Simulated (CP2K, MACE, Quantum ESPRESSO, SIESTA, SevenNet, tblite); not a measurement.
# Counterpoise by hand: WSe2 on Mo(110) (68 atoms), CP2K double zeta, PBE+D3(BJ)

The cell holds 68 atoms (44 Mo, 8 W and 16 Se). Recipe: 1 layer(s) of WSe2 at its own lattice constant on a slab of Mo(110) strained in the plane by up to 4.0 % to a common cell of 76 Å^2; gaps of 2.35 Å as starting values, 15 Å of vacuum, lowest layers held; not relaxed, displaced by a Gaussian of 0.01 Å. Lattice constants are starting values near those of PBE.

Calculated with CP2K 2026.2: PBE+D3(BJ); DZVP-UZH, GTH-PBE potentials, 600 Ry; k-points Γ. All runs use one cell and frozen positions; the face is 76.37 Å².

```
                                              run  free energy (eV)
                                       whole cell       -100156.162
                                 lower part alone        -81188.647
                                 upper part alone        -18958.951
lower part, with the upper part's basis functions        -81189.142
upper part, with the lower part's basis functions        -18959.054
```

Task: Find the interaction energy per area with and without counterpoise, and the basis set superposition error of each part.

Worked:

Uncorrected: -100156.162 − (-81188.647) − (-18958.951) = -8.564 eV, or -112.1 meV/Å².

The added functions change the lower part by -81189.142 − (-81188.647) = -0.495 eV and the upper part by -18959.054 − (-18958.951) = -0.103 eV, both downwards, as a larger basis should.

Counterpoise: -100156.162 − (-81189.142) − (-18959.054) = -7.966 eV, or -104.3 meV/Å².

A plane-wave run of the same three cells (Quantum ESPRESSO, PBE+D3(BJ); plane waves, SSSP efficiency, 45/360 Ry; k-points Γ), whose basis doesn't follow the atoms, gives -9.038 eV, or -118.4 meV/Å². The uncorrected value lies 6.2 meV/Å² from it and the corrected one 14.0, on the same side. The dispersion terms, which don't depend on the basis, add -77.6 meV/Å² here and -78.1 in the plane-wave runs, so the programs' settings for them differ; with each taken off, the corrected value is -26.7 against -40.3 meV/Å².

Limits: the two programs also differ in potentials, and the geometry isn't a DFT minimum.

Measured cost of this study's runs, whether or not they are used above (PBE+D3(BJ), k-mesh 1×1×1), on shared hosts:

| program | run | formula | atoms | basis | hardware | runs | wall time |
| --- | --- | --- | --- | --- | --- | --- | --- |
| Quantum ESPRESSO's pw.x | SCF | Mo11W2Se4 | 68 | – | 4 MPI ranks of Arm Neoverse V2 | 1 | 11 min |
| Quantum ESPRESSO's pw.x | SCF | Mo | 44 | – | 4 MPI ranks of Arm Neoverse V2 | 1 | 4 min |
| Quantum ESPRESSO's pw.x | SCF | WSe2 | 24 | – | 4 MPI ranks of Arm Neoverse V2 | 1 | 3 min |

[Logs are printed without paths, hosts, clocks, repeated set-up lines and the standing remarks that a program may print on its own settings, such as how far it seeks lower states.]

[Hosts, paths, dates, database ids (printed as entryN), source tags and the programs' standing remarks are cut or masked in the printed files.]

[This study's Quantum ESPRESSO runs used version 7.5.]
